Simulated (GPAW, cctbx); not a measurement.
# How far are the atoms of hcp Hf from free atoms?

Question: by how much does bonding change the X-ray structure factors of hcp Hf, how firmly does DFT give the change, and what does a routine refinement make of it?

The start was typed in with rough parameters and relaxed. All numbers below are calculated.

**1. Find the equilibrium geometry**

The density hangs on the geometry, so cell and atoms are relaxed first, with the symmetry held. The cutoff is set higher than for the density because stress converges slowly with plane waves.

Settings: GPAW 26.7.0, PBE, 570 eV, 8×8×5 k-points (along the axes of the calculation cell), Fermi–Dirac width 0.1 eV, BFGS to 0.03 eV/Å.

```text
cell
1.0
     3.200000000    0.000000000    0.000000000
    -1.600000000    2.771281292    0.000000000
     0.000000000    0.000000000    5.060000000
Hf
2
Direct
0.333333333 0.666666667 0.250000000
0.666666667 0.333333333 0.750000000
```

```console
$ OMP_NUM_THREADS=1 mpirun -n 8 gpaw python run.py > gpaw.log
```

```text
BFGS:    0      -15.060520        0.120679
BFGS:    1      -15.061021        0.081548
BFGS:    2      -15.061428        0.005168
cell  3.2084 3.2084 5.0720  90.00 90.00 120.00
volume 45.215 A^3, largest force 0.000 eV/A, largest stress 0.04 GPa
```

After 2 steps the volume has changed by +0.8 % and the energy by -0.001 eV; the largest stress left is 0.04 GPa. It took 8.6 s on 8 cores of Arm Neoverse V2 (shared host), peak memory 1.4 GiB.

Relaxed structure: P6_3/mmc (no. 194), a = 3.2084 Å, b = 3.2084 Å, c = 5.0720 Å, α = 90.00°, β = 90.00°, γ = 120.00°.

| atom | mult. | x | y | z |
| --- | --- | --- | --- | --- |
| Hf1 | 2 | 1/3 | 2/3 | 1/4 |

**2. Density and charge transfer**

X-rays see the whole electron density, so the PAW density is rebuilt with its core regions. Subtracting spherical free atoms from the same code cancels the cores and leaves the deformation density Δρ, the part due to bonding.

Settings: PBE, 450 eV, 8×8×5 k-points (along the axes of the calculation cell), Fermi–Dirac width 0.1 eV; primitive cell of 2 atoms.

```console
$ OMP_NUM_THREADS=1 mpirun -n 8 gpaw python run.py > gpaw.log
```

```text
|iter:   1|       0s |  -15.256084 | -0.11 |       |
|iter:   2|       1s |  -15.221458 | -2.58 | -1.27 |
|iter:   3|       1s |  -15.024207 | -1.34 | -1.29 |
...
|iter:   7|       1s |  -15.034581c| -5.71 | -3.64 |
|iter:   8|       2s |  -15.034584c| -7.06 | -4.15c|
|iter:   9|       2s |  -15.034584c| -7.68c| -4.89c|
```

```text
grid (32, 32, 50)  electrons 144.000  moved by bonding 0.523 e
deformation density beyond 0.5 A of the nuclei: max 0.069, min -0.055 e/A^3
atom        x       y       z   Voronoi charge  moment
Hf1    0.3333  0.6667  0.2500     -0.000       0.00
Hf2    0.6667  0.3333  0.7500     -0.000       0.00
mean inner potential of superposed free atoms 27.288 V
total magnetic moment 0.000 muB
```

Deformation density in a plane through the shortest contact of the Hf atom at the origin, in 0.01 e/Å³ (clipped at ±99); x from -1.6 to 4.7 Å, y from 2.4 down to -2.4 Å:

```text
 -3  -3  -3   0   1   3   3   1   0   0   2   3   3   2   1   2
  1  -3  -5  -1   3   5   6   4   2   1   3   3   3   1   0   0
  5   2   0   0   3   6   7   6   4   3   2   2   1   0   0   0
  6   4   1  -2  -1   3   6   6   5   3   0  -3  -3  -2   0   2
  5   3  -1  -4  -4  -2   2   4   4   1  -3  -3  -2  -4  -1   2
  3   0   0  -1   .  -3  -4   1   1  -2   2   .   5  -3  -2   2
  2  -2  -2   .   .  -4  -5  -1  -1  -5  -4   .   .  -2  -2   2
  2  -2  -3   5   .   2  -2   1   1  -4  -3   .  -1   0   0   3
  2  -1  -4  -2  -3  -3   1   4   4   2  -2  -4  -4  -1   3   5
  2   0  -2  -3  -3   0   3   5   6   6   3  -1  -2   1   4   6
  0   0   0   1   2   2   3   4   6   7   6   3   0   0   2   5
  0   0   1   3   3   3   1   2   4   6   5   3  -1  -5  -3   1
  2   1   2   3   3   2   0   0   1   3   3   1   0  -3  -3  -3
```

Atoms in or within 0.15 Å of the plane: Hf (0.0, 0.0), Hf (3.1, 0.0) Å. Dots mark points within about 0.45 Å of a nucleus; large values next to them are atomic features.

Along the shortest contact from the Hf atom at the map's origin, Hf–Hf at 3.14 Å, Δρ is 0.00 e/Å³ at the midpoint: little piles up between the atoms, as is usual in a metallic crystal, which this run finds. Point values carry grid noise of about 0.01 e/Å³. The run needed 9 iterations, 4.6 s.

**3. Structure factors**

The Fourier components of Δρ, added to those of the free atoms, give the static X-ray structure factors; the Mott–Bethe relation turns them into the Fourier components V of the potential that fast electrons feel.

```text
static structure factors of the conventional cell: F in electrons, V (Mott-Bethe) in volts
   h  k  l      d  |F| table  |F| free   |F| DFT   change   |V| free  |V| DFT  change %
   1  0  0  2.7786    62.227    62.180    62.154   -0.026     7.685    7.706      0.3
   0  0  2  2.5360   122.103   121.959   121.756   -0.203    14.370   14.502      0.9
   1  0  1  2.4369   104.799   104.654   104.394   -0.261    12.071   12.228      1.3
   1  0  2  1.8731    56.316    56.182    56.263    0.081     5.626    5.597     -0.5
   1  1  0  1.6042   106.616   106.372   106.531    0.160     9.816    9.775     -0.4
   1  0  3  1.4443    88.416    88.244    88.319    0.076     7.711    7.695     -0.2
   2  0  0  1.3893    50.170    50.080    50.145    0.065     4.289    4.276     -0.3
   1  1  2  1.3557    99.217    99.048    99.072    0.024     8.375    8.371     -0.1
   2  0  1  1.3399    85.454    85.312    85.340    0.029     7.170    7.165     -0.1
   0  0  4  1.2680    96.075    95.932    96.037    0.105     7.834    7.817     -0.2
   2  0  2  1.2184    47.080    47.014    47.022    0.008     3.760    3.759     -0.0
   1  0  4  1.1536    45.746    45.685    45.698    0.014     3.550    3.548     -0.1
   2  0  3  1.0734    76.140    76.033    75.990   -0.043     5.685    5.690      0.1
   2  1  0  1.0502    43.413    43.350    43.323   -0.026     3.203    3.206      0.1
```

The largest X-ray change is -0.26 e on 101, 0.2 % of |F|. For electrons V goes as (Z − F)/g², so a change of F counts against Z − F, which is small at low angle and wherever the atoms' terms cancel: |V| of 101 moves by +1.3 % (12.07 to 12.23 V) against -0.2 % in |F|. The tabulated Hartree–Fock atoms differ from the free DFT atoms by up to 0.24 e, so the choice of reference atom matters too.

**4. The functional ladder**

The same geometry is run with other functionals, to see whether the bonding signal is larger than the spread between approximations. Free atoms are LDA for LDA and PBE otherwise; meta-GGAs and hybrids keep PBE cores. Any other changed setting is in the row's label.

```
                 run  ΔF 101 (e)  ΔF 002 (e)  ΔF 110 (e)  moved (e)   time
                 PBE      -0.261      -0.203      +0.160      0.523  4.6 s
                 LDA      -0.247      -0.191      +0.140      0.481  5.1 s
                RPBE      -0.263      -0.206      +0.174      0.548  5.1 s
              r2SCAN      -0.261      -0.199      +0.201      0.586  7.9 s
          PBE 300 eV      -0.265      -0.206      +0.158      0.524  4.4 s
          PBE 650 eV      -0.263      -0.204      +0.158      0.554  6.5 s
           PBE 3×3×2      -0.278      -0.198      +0.164      0.549  3.9 s
PBE 150 eV (unsound)      -0.268      -0.214      +0.188      0.551  3.3 s
```

At the base's settings ΔF(101) spans -0.263 to -0.247 e, a spread of 6 % of the PBE value; over the three listed reflections the spread is at most 38 %, so the sign holds and the size hangs on the functional. The run marked unsound (cutoff far too low) misses ΔF(101) by 0.007 e. Times are from shared hosts.

**5. What a spherical-atom refinement makes of it**

Routine crystallography fits spherical atoms. To see the bias, intensities are simulated from tabulated atoms plus the DFT change ΔF, so that bonding alone can misfit (1354 reflections of the full sphere, merged to the counts below, to 0.5 Å, 1.5 % proportional noise plus counting noise, assumed isotropic U as listed, Δρ smeared by the mean U) and refined with cctbx over different ranges.

```
                   range  data      R1  GooF  U Hf1 (true 0.0035)  largest shift (Å)  Δρ max, min (e/Å³)
                all data    92  0.0019  0.86               0.0035             0.0000         0.28, -0.32
low resolution, d > 0.84    24  0.0020  0.93               0.0037             0.0000         0.21, -0.15
    high order, d < 0.75    60  0.0018  0.82               0.0035             0.0000         0.16, -0.35
```

With all data GooF is 0.86, so at this noise the bonding hardly shows; the top residual peak, near noise level, lies 0.83 Å from Hf and 2.52 Å from Hf. No U is off by more than 3 s.u. at low resolution. Symmetry fixes every coordinate, so the shifts are zero by construction.

**6. Answer**

Bonding moves 0.52 e in the primitive cell of hcp Hf and changes the structure factors of the conventional cell in the table above by at most 0.26 e (101, 0.2 %). The shortest bond, Hf–Hf, has Δρ = 0.00 e/Å³ at its midpoint, with no localised bond charge. At the base's settings ΔF(101) spans -0.263 to -0.247 e, a spread of 6 % of the PBE value; over the three listed reflections the spread is at most 38 %, so the sign holds and the size hangs on the functional. With all data GooF is 0.86, so at this noise the bonding hardly shows. Limits: static density, frozen cores, no spin–orbit coupling.

[Outputs are excerpts: Python notices, other lines and further rows are left out; steps that failed or that the build refused (PBEsol, TPSS) are not shown.]

[Logs are printed without paths, hosts, clocks, repeated set-up lines and the standing remarks that a program may print on its own settings, such as how far it seeks lower states.]
